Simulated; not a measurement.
**One crystal, many levels of theory: SnSe2/SnSe2 (1T bilayer)**

Aim: the gap of SnSe2/SnSe2 (1T bilayer) at several levels of theory on one structure, with the time that each takes.

Calculated with an electronic-structure code; density functionals, hybrids and G0W0, plane waves, PAW.

## (1) Starting point

The cell holds 6 atoms: 2 Sn and 4 Se. Its edges and angles: a = 3.831 Å, b = 3.831 Å, c = 42.000 Å, α = 90.0°, β = 90.0°, γ = 120.0°. Regions: layer 1 (SnSe2), 3 atoms (1 Sn and 2 Se); layer 2 (SnSe2), 3 atoms (1 Sn and 2 Se). Vacuum lies along c.

The structure was relaxed with PBE-D3(BJ). In the band run's own cell and settings the largest force is 0.09 eV/Å. The runs that relaxed it are not among those shown. The Coulomb interaction is cut off across the vacuum.

The logs state that the PAW files were generated under PBE.

## (2) PBE on the 6×6×1 mesh

Levels along a band path and on the mesh show where this functional puts the band edges.

This step: DFT, PBE, plane waves, PAW; PAW set soft_1.

File input.yaml:

```yaml
crystal:
  lattice:
    - [3.831197369, 0.0, 0.0]
    - [-1.9155986845, 3.3179142485, 0.0]
    - [0.0, 0.0, 42.0]
  atoms:
    - { symbol: Sn, position: [0.0, 0.0, 0.4259451753] }
    - { symbol: Se, position: [0.3333333333, 0.6666666667, 0.4639035979] }
    - { symbol: Se, position: [0.6666666667, 0.3333333333, 0.3879572169] }
    - { symbol: Sn, position: [0.3333333333, 0.6666666667, 0.5740548247] }
    - { symbol: Se, position: [0.6666666667, 0.3333333333, 0.6120427831] }
    - { symbol: Se, position: [0.0, 0.0, 0.5360964021] }
  periodic: [true, true, false]
kpoints:
  mp_grid: { grid: [6, 6, 1] }
  band_path:
    path:
      - [0, 0, 0]
      - [0.5, 0, 0]
      - [0.3333333333333, 0.3333333333333, 0]
      - [0, 0, 0]
    npoints: 10
hamiltonian:
  xc: pbe
  pseudopotentials: { kind: paw, paw: { folder: soft_1 } }
scf:
  occupations: { method: fermi_dirac, width: 0.02 }
  n_extra_bands: 6
output:
  eigenvalues: true
  forces: true
  stress: true
  write_density: true
  write_potential: true
  elf: true
  volumetric_format: npy
```

Command:

```sh
> dft run input.yaml --threads 4 --pin off --max-ram 17510MiB --backend cpu --events-out ev --progress --plain --runs-dir out
```

Numbers of over 12 decimals in the logs are rounded to 6 here.

The log of the run:

```text
scf.n_extra_bands = 6 over 46 filled bands (N_el = 92.0): the run solves 52 bands
Engine: dft, x86_64-unknown-linux-gnu
Pseudopotentials: kind: paw
Pseudopotential: Sn, paw, valence charge 14, recommended cutoff 420 eV (normal), soft_1/Sn.paw
Pseudopotential: Se, paw, valence charge 16, recommended cutoff 420 eV (normal), soft_1/Se.paw
Functional definition: PBE
  parameter kappa = 0.804
  parameter beta = 0.066725
  exchange = pbe_x(kappa = kappa, mu = beta*pi^2/3)
  correlation = pbe_c(beta = beta)
Crystal: 6 atoms, lattice volume = 533.887 Å³
Basis set: ecut = 420 eV, 10413 PW (Γ), exchange–correlation on 54×54×576 points (8 copies of the dense FFT grid, shifted against one another)
Bands: 52, of which v1, the nominal top of the filled ones, is band 46 counted from 1 (45 counted from 0)
Symmetry: 12 space group operations
Space group: P-3m1 (ITA 164), of the structure as read, at distance tolerance 8.1e-5 Å
k-points: 7 of 36
Non-local potential: Sn, projectors of the file, l = 0: 2, l = 1: 2, l = 2: 2, l = 3: 1
Non-local potential: Se, projectors of the file, l = 0: 2, l = 1: 2, l = 2: 3, l = 3: 1
PAW form: soft (Blöchl's): semilocal exchange-correlation on the pseudo side does not see the compensation charge
PAW one-centre angular grid: Sn, 590 points (default); XC on 64 Gauss nodes
PAW one-centre angular grid: Se, 590 points (default); XC on 64 Gauss nodes
Initial density: superposition of atomic densities (neutral atoms: chi_scale 0, normalization atom)
Initial wavefunctions: pseudopotential atomic-orbital guess
Functional: x = pbe(κ = 0.804, μ = 0.219515), c = pbe(β = 0.066725)
iter 1 solved again at ethr=2.24e-3 eV; its pass at ethr=3.10e-3 eV (dr2=2.06e0 eV) is discarded
SCF iter   1: F=—  HF=-33927.437216 eV  |F-HF|=—  |Δ(HF+E_count)|=         —  Δρ=1.61e-2  dr2=2.07e0  ethr=2.24e-3  ⟨swp⟩=1.6  Hψ=2436  notcnv=0
preconditioner: auto → Resta (q_TF=auto, 2.035 Å⁻¹)  ε∞=1.6  [insulator: Δε(μ)=0.803 eV  Ē_g=14.679 eV  σ=0.020 eV  W_gap=1.00  n_scr=80 (ndim 8)  ℏωp=11.6 eV  f_vac=0.692  D(μ)=0.00/eV (n_scr^D=0)  ε∞_Penn≈1.6  vacuum switching on, ρ_ref=1.6e-2 e/Å³]
SCF iter   2: F=—  HF=-33926.911223 eV  |F-HF|=—  |Δ(HF+E_count)|=   5.26e-1  Δρ=7.09e-3  dr2=2.71e-1  ethr=2.24e-3  ⟨swp⟩=4.1  Hψ=668  notcnv=0
SCF iter   3: F=—  HF=-33926.880332 eV  |F-HF|=—  |Δ(HF+E_count)|=   3.09e-2  Δρ=3.59e-3  dr2=5.75e-2  ethr=2.94e-4  ⟨swp⟩=3.9  Hψ=655  notcnv=0  defer=11
SCF iter   4: F=—  HF=-33926.880150 eV  |F-HF|=—  |Δ(HF+E_count)|=   1.82e-4  Δρ=8.71e-4  dr2=1.35e-2  ethr=6.25e-5  ⟨swp⟩=3.6  Hψ=583  notcnv=0  defer=11
SCF iter   5: F=—  HF=-33926.884199 eV  |F-HF|=—  |Δ(HF+E_count)|=   4.05e-3  Δρ=8.68e-4  dr2=4.72e-2  ethr=1.47e-5  ⟨swp⟩=3.9  Hψ=630  notcnv=0  defer=11  recentre
SCF iter   6: F=—  HF=-33926.879580 eV  |F-HF|=—  |Δ(HF+E_count)|=   4.62e-3  Δρ=3.79e-4  dr2=2.35e-3  ethr=1.47e-5  ⟨swp⟩=3.6  Hψ=487  notcnv=0  defer=11
SCF iter   7: F=—  HF=-33926.879584 eV  |F-HF|=—  |Δ(HF+E_count)|=   3.38e-6  Δρ=9.21e-5  dr2=1.32e-4  ethr=2.56e-6  ⟨swp⟩=2.1  Hψ=452  notcnv=0  defer=11
SCF iter   8: F=—  HF=-33926.879600 eV  |F-HF|=—  |Δ(HF+E_count)|=   1.65e-5  Δρ=3.09e-5  dr2=7.00e-6  ethr=1.43e-7  ⟨swp⟩=3.3  Hψ=629  notcnv=0  defer=11
SCF iter   9: F=—  HF=-33926.879676 eV  |F-HF|=—  |Δ(HF+E_count)|=   7.61e-5  Δρ=2.52e-5  dr2=4.78e-6  ethr=7.61e-9  ⟨swp⟩=3.1  Hψ=736  notcnv=0  defer=11
SCF iter  10: F=—  HF=-33926.879675 eV  |F-HF|=—  |Δ(HF+E_count)|=   1.21e-6  Δρ=1.27e-5  dr2=1.27e-6  ethr=5.20e-9  ⟨swp⟩=2.0  Hψ=499  notcnv=0  defer=11
SCF iter  11: F=-33926.879674 eV  HF=-33926.879675 eV  |F-HF|=5.03e-8  |Δ(HF+E_count)|=   3.84e-7  Δρ=2.92e-6  dr2=5.80e-8  ethr=1.09e-10  ⟨swp⟩=22.4  Hψ=3780  notcnv=0
SCF 1 converged in 11 iterations: F = -33926.879674 eV  dr2 = 5.80e-8
[...]
NSCF: frozen V_eff on 31 k-points
SCF converged after 11 iterations
Free energy (F): -33926.879674 eV
Harris-Foulkes:  -33926.879675 eV  (|F-HF|=5.03e-8)
Internal energy: -33926.879674 eV  (E = F + TS)
E sigma→0 (E₀):  -33926.879674 eV
Entropy (-TS):   -0.000001 eV (-0.000 meV/atom)
Fermi energy:    -5.696368 eV
--- Per-component energies (eV) ---
  E_band       = -2999.628802
  E_kinetic    = 779.064365
  E_local      = -408931.343780  (includes V_loc(G=0)·N_el)
  E_nonlocal   = -1127.309664
  E_hartree    = 204103.094764
  E_xc         = -590.474662
  E_vxc        = -520.082879  (∫ρ·V_xc dr)
  E_paw        = -17263.535502  (= ΣΔE_a)
  E_vpaw       = -1406.206131  (= ΣTr[D̂ρ^β])
  E_aug_tail   = -0.000944  (compensation charges beyond the density's cutoff)
  E_ewald      = 189103.625748
  E_smearing   = -0.000001  (= −TS)
  E_closure    = 0.000000  (closes the sum)
  Σ components = -33926.879674   (vs F -33926.879674, Δ=0.00e0)
--- Forces (eV/Å), atoms counted from 1 ---
  atom   1  Sn    -0.00000000    -0.00000000    -0.05611808
  atom   2  Se     0.00000000     0.00000000    -0.01868590
  atom   3  Se    -0.00000000    -0.00000000    -0.09396135
  atom   4  Sn     0.00000000     0.00000000     0.05611808
  atom   5  Se     0.00000000     0.00000000     0.09396135
  atom   6  Se     0.00000000    -0.00000000     0.01868590
  max |Σ_I F_I| component: 1.04e-17 eV/Å
--- 2D stress c σ (N/m, compression-positive) ---
        2.378259       0.000000       0.000000
       -0.000000       2.378259       0.000000
        0.000000       0.000000       0.000000
  P = ½ c Tr σ = 2.3783 N/m
--- Band table (eV; the first three rows and the last of 7) ---
  k-point 0: bands = [... 42 lower, -6.1145, -6.1145, -6.0352, -6.0352, -4.6527, -3.8416, -2.8680, -2.8419, ... 2 higher]
  k-point 1: bands = [... 42 lower, -7.0792, -6.3671, -6.0829, -5.9459, -3.7804, -3.7099, -2.2356, -1.8659, ... 2 higher]
  k-point 2: bands = [... 42 lower, -7.0457, -6.3735, -6.3202, -6.1271, -4.8707, -4.5304, -1.9718, -1.6464, ... 2 higher]
  k-point 6: bands = [... 42 lower, -7.0156, -6.9162, -6.9162, -6.7159, -4.1377, -4.1377, -1.2243, -0.7821, ... 2 higher]
```

Wall time 5.7 s (4 threads of AMD EPYC 9R14 (Zen 4), shared host); peak memory 1.3 GiB; 21 s of CPU time.

Reading the cycles: dr2 is the Hartree energy of the density residual (eV), the measure of convergence; HF is the Harris–Foulkes estimate of the energy, which meets the free energy F at convergence.

This step gave:

```yaml
filled_bands: 46
gap: 0.4792 eV
valence_top_at: k = (0.150, 0.000, 0.000)
conduction_bottom_at: M
least_direct_gap: 0.7801 eV
cell_height: 42 Å
thickness_between_outer_atoms: 9.412 Å
ionisation_potential_top_face: 5.940 eV
electron_affinity_top_face: 5.461 eV
```

Over mesh and path the gap is 0.479 eV, from k = (0.150, 0.000, 0.000) to k = (0.500, 0.000, 0.000). The least direct gap found is 0.780 eV, at k = (0.500, 0.000, 0.000).

## (3) PBE+SOC on the 6×6×1 mesh

This run has two-component orbitals with spin-orbit coupling.

This step: DFT, PBE with spin-orbit coupling, plane waves, PAW; PAW set soft_1.

input.yaml, as its differences from that of step 2:

```diff
@@ -17,13 +17,16 @@
     path:
-      - [0, 0, 0]
-      - [0.5, 0, 0]
-      - [0.3333333333333, 0.3333333333333, 0]
-      - [0, 0, 0]
-    npoints: 10
+      - [0.0, 0.0, 0.0]
+      - [0.5, 0.0, 0.0]
+      - [0.3333333333, 0.3333333333, 0.0]
+      - [0.15, 0.0, 0.0]
+    npoints: 1
 hamiltonian:
   xc: pbe
-  pseudopotentials: { kind: paw, paw: { folder: soft_1 } }
+  pseudopotentials: { kind: paw_fr, paw: { folder: soft_1 } }
 scf:
   occupations: { method: fermi_dirac, width: 0.02 }
-  n_extra_bands: 6
+  n_extra_bands: 12
+magnetization:
+  noncollinear: true
+  spin_orbit: true
 output:
@@ -32,5 +35 @@
   stress: true
-  write_density: true
-  write_potential: true
-  elf: true
-  volumetric_format: npy
```

The log of the run:

```text
[...]
non-collinear run that drives no moment, with spin-orbit: no starting moment large enough to seed its density (crystal.atoms[].spin), no starting occupations that ask for one, no magnetisation constraint and no magnetic field, so the semilocal B_xc is pinned to zero
Crystal: 6 atoms, lattice volume = 533.887 Å³
Basis set: ecut = 420 eV, 10413 PW (Γ), exchange–correlation on 54×54×576 points (8 copies of the dense FFT grid, shifted against one another)
Bands: 104, of which v1, the nominal top of the filled ones, is band 92 counted from 1 (91 counted from 0)
Symmetry: 12 space group operations + 12 with time reversal
[...]
k-points: 7 of 36
Projection manifold: j_resolved (fully-relativistic pseudo-atomic orbitals)
[...]
atom   2  Se     0.00000000     0.00000000    -0.01177109
  atom   3  Se    -0.00000000    -0.00000000    -0.09974839
  atom   4  Sn     0.00000000     0.00000000     0.05572249
  atom   5  Se     0.00000000     0.00000000     0.09974839
  atom   6  Se     0.00000000    -0.00000000     0.01177109
  max |Σ_I F_I| component: 6.94e-18 eV/Å
--- 2D stress c σ (N/m, compression-positive) ---
        2.434853       0.000000       0.000000
       -0.000000       2.434853       0.000000
        0.000000       0.000000       0.000000
  P = ½ c Tr σ = 2.4349 N/m
--- Band table (eV; the first three rows and the last of 7) ---
  k-point 0: bands = [... 88 lower, -5.9769, -5.9769, -5.8979, -5.8979, -4.6345, -4.6345, -3.8256, -3.8256, ... 8 higher]
  k-point 1: bands = [... 88 lower, -6.0579, -6.0579, -5.9280, -5.9280, -3.7727, -3.7727, -3.7066, -3.7066, ... 8 higher]
  k-point 2: bands = [... 88 lower, -6.2813, -6.2813, -6.0840, -6.0840, -4.8582, -4.8582, -4.5194, -4.5194, ... 8 higher]
  k-point 6: bands = [... 88 lower, -6.8757, -6.8757, -6.7096, -6.7096, -4.1328, -4.1328, -4.1293, -4.1293, ... 8 higher]
[key lines of the parts left out:]
SCF converged after 10 iterations
Magnetization: |M| = 0.0000 μB,  M = (+0.0000, +0.0000, +0.0000) μB
Free energy (F): -33931.826321 eV
Fermi energy:    -5.670265 eV
```

Wall time 26 s (4 threads); peak memory 3.3 GiB.

Numbers from this step:

```yaml
gap: 0.4601 eV
valence_top_at: Γ
conduction_bottom_at: M
least_direct_gap: 0.7288 eV
cell_height: 42 Å
thickness_between_outer_atoms: 9.412 Å
ionisation_potential_top_face: 5.898 eV
electron_affinity_top_face: 5.438 eV
```

Over mesh and listed points the gap is 0.460 eV, from k = Γ to k = (0.500, 0.000, 0.000). The least direct gap found is 0.729 eV, at k = (0.500, 0.000, 0.000). PBE+SOC against PBE: 0.460 − 0.479 = −0.019 eV. Mesh, set of files and cutoff are the same, but the valence top lies at another k point, so this need not be the shift of one pair of states. The spin-orbit run sees mesh and listed points alone, so its gap is an upper bound: the coupling can move an edge off these points, and the change over the zone, its sign included where it is small, is not known.

## (4) HSE06 on the 6×6×1 mesh

HSE06 mixes in a quarter of exact exchange at short range.

This step: DFT, HSE06, plane waves, PAW; PAW set soft_1.

input.yaml, as its differences from that of step 3:

```diff
@@ -23,13 +23,8 @@
 hamiltonian:
-  xc: pbe
-  pseudopotentials: { kind: paw_fr, paw: { folder: soft_1 } }
+  xc: hse06
+  pseudopotentials: { kind: paw, paw: { folder: soft_1 } }
 scf:
-  occupations: { method: fermi_dirac, width: 0.02 }
-  n_extra_bands: 12
-magnetization:
-  noncollinear: true
-  spin_orbit: true
+  occupations: { method: fixed }
+  n_extra_bands: 6
 output:
   eigenvalues: true
-  forces: true
-  stress: true
```

The log of the run:

```text
[...]
davidson cushion auto → on  (no smearing: the cushion is to keep the highest requested band from converging to the state above it; pin scf.eigensolver.cushion to override)
Crystal: 6 atoms, lattice volume = 533.887 Å³
Basis set: ecut = 420 eV, 10413 PW (Γ)
Bands: 52, of which v1, the nominal top of the filled ones, is band 46 counted from 1 (45 counted from 0)
Symmetry: 12 space group operations
[...]
k-points: 7 of 36
[...]
k-point 0: bands = [... 42 lower, -6.6661, -6.6661, -6.5768, -6.5768, -4.4622, -3.6296, -2.5990, -2.5831, ... 2 higher]
  k-point 1: bands = [... 42 lower, -7.7380, -6.9723, -6.6311, -6.4825, -3.5635, -3.4899, -1.9415, -1.5426, ... 2 higher]
  k-point 2: bands = [... 42 lower, -7.7219, -6.9859, -6.8909, -6.6835, -4.7444, -4.3790, -1.6620, -1.3218, ... 2 higher]
  k-point 6: bands = [... 42 lower, -7.6672, -7.5548, -7.5548, -7.3539, -3.9392, -3.9392, -0.9034, -0.3988, ... 2 higher]
  the weakly bound empty levels are not read free of the cell's end (exact_exchange)
[key lines of the parts left out:]
Free energy (F): -33941.125637 eV
Fermi energy:    -6.482465 eV
```

It took 2.6 min on 4 threads; peak memory 9 GiB; 9.6 min of CPU time.

This step gave:

- gap: 1.092 eV
- valence top at: k = (0.150, 0.000, 0.000)
- conduction bottom at: M
- least direct gap: 1.427 eV
- ionisation potential (top face): 6.476 eV
- electron affinity (top face): 5.384 eV
- exact-exchange fraction: 0.25

Over mesh and listed points the gap is 1.092 eV, from k = (0.150, 0.000, 0.000) to k = (0.500, 0.000, 0.000). The least direct gap found is 1.427 eV, at k = (0.500, 0.000, 0.000). On the 6×6×1 mesh alone the same run gives 1.099 eV, so that mesh misses an edge of HSE06: 1.099 − 1.092 = +0.007 eV. HSE06 against PBE: 1.092 − 0.479 = +0.613 eV, with the same mesh, files and cutoff, and both edges at the same k points.

## (5) G0W0@PBE, 6×6×1 mesh, 787 empty bands, screening to 75 eV, PAW set soft_1 files

G0W0 replaces the xc potential by a self-energy built once from the orbitals of the start. Levels are corrected in the window of bands that the input names, at points of the mesh.

This step: G0W0 on PBE, plane waves, PAW; PAW set soft_1.

input.yaml, as its differences from that of step 4:

```diff
@@ -15,11 +15,4 @@
   mp_grid: { grid: [6, 6, 1] }
-  band_path:
-    path:
-      - [0.0, 0.0, 0.0]
-      - [0.5, 0.0, 0.0]
-      - [0.3333333333, 0.3333333333, 0.0]
-      - [0.15, 0.0, 0.0]
-    npoints: 1
 hamiltonian:
-  xc: hse06
+  xc: pbe
   pseudopotentials: { kind: paw, paw: { folder: soft_1 } }
@@ -27,4 +20,8 @@
   occupations: { method: fixed }
-  n_extra_bands: 6
-output:
-  eigenvalues: true
+  convergence: { dr2_threshold: 1.0e-10 }
+gw:
+  n_empty_bands: 787
+  ecut_chi: 75.0
+  qp_bands: [v2, c2]
+  qp_kpoints: band_edges
+  screening: { model: contour_deformation }
```

The log of the run:

```text
[...]
Crystal: 6 atoms, lattice volume = 533.887 Å³
Basis set: ecut = 420 eV, 10413 PW (Γ)
Bands: 56, of which v1, the nominal top of the filled ones, is band 46 counted from 1 (45 counted from 0)
Symmetry: 12 space group operations
[...]
k-points: 7 of 36
[...]
1    48     -3.7099   -11.8194    -3.1823   -15.4763  0.7319    -3.2273    -3.2353  root
[...]
6    45     -6.9162   -16.7318     2.0537   -14.2231  0.6971    -7.3822    -7.3712  root
     6    46     -6.7159   -17.0055     2.0401   -14.4981  0.6969    -7.1924    -7.1832  root
     6    47     -4.1377   -11.2908    -3.1241   -14.8566  0.7309    -3.6895    -3.6960  root
     6    48     -4.1377   -11.2908    -3.1241   -14.8566  0.7309    -3.6895    -3.6960  root
[key lines of the parts left out:]
SCF converged after 13 iterations
Free energy (F): -33926.879710 eV
Fermi energy:    -5.945862 eV
```

It took 11 min on 4 threads; peak memory 7.6 GiB.

Numbers from this step:

* bands summed: 833
* plane waves in the screening matrix: 797
* G0W0 gap over the corrected points: 1.198 eV
* k of the valence top: 0, 0.1667, 0
* k of the conduction bottom: 0, -0.5, 0
* starting gap on the mesh: 0.4850 eV
* Z at the valence top: 0.7196
* Z at the conduction bottom: 0.7475
* least direct G0W0 gap over the corrected points: 1.519 eV

Over all 7 irreducible mesh points the G0W0 gap is 1.198 eV, from k = (0.000, 0.167, 0.000) to k = (0.000, -0.500, 0.000). The PBE gap of this run on the mesh is 0.485 eV. The two states that bound the G0W0 gap lie that far apart at the start, so the correction of the gap is 1.198 − 0.485 = +0.713 eV.

(Continued in part 2 of 2.)

[Paths, hosts, dates, memory and timing lines, banners, echoed tables and standing remarks are left out of the program output.]

[Logs are printed without paths, hosts, clocks, repeated set-up lines and the standing remarks that a program may print on its own settings, such as how far it seeks lower states.]

[Runs of the session that timed out or met a known fault of the program may be left out.]

[Cells called generated may have been cut or substituted from an entry of the Crystallography Open Database or the Materials Project.]

[Hosts, paths, dates, database ids (printed as entryN), source tags and the programs' standing remarks are cut or masked in the printed files.]
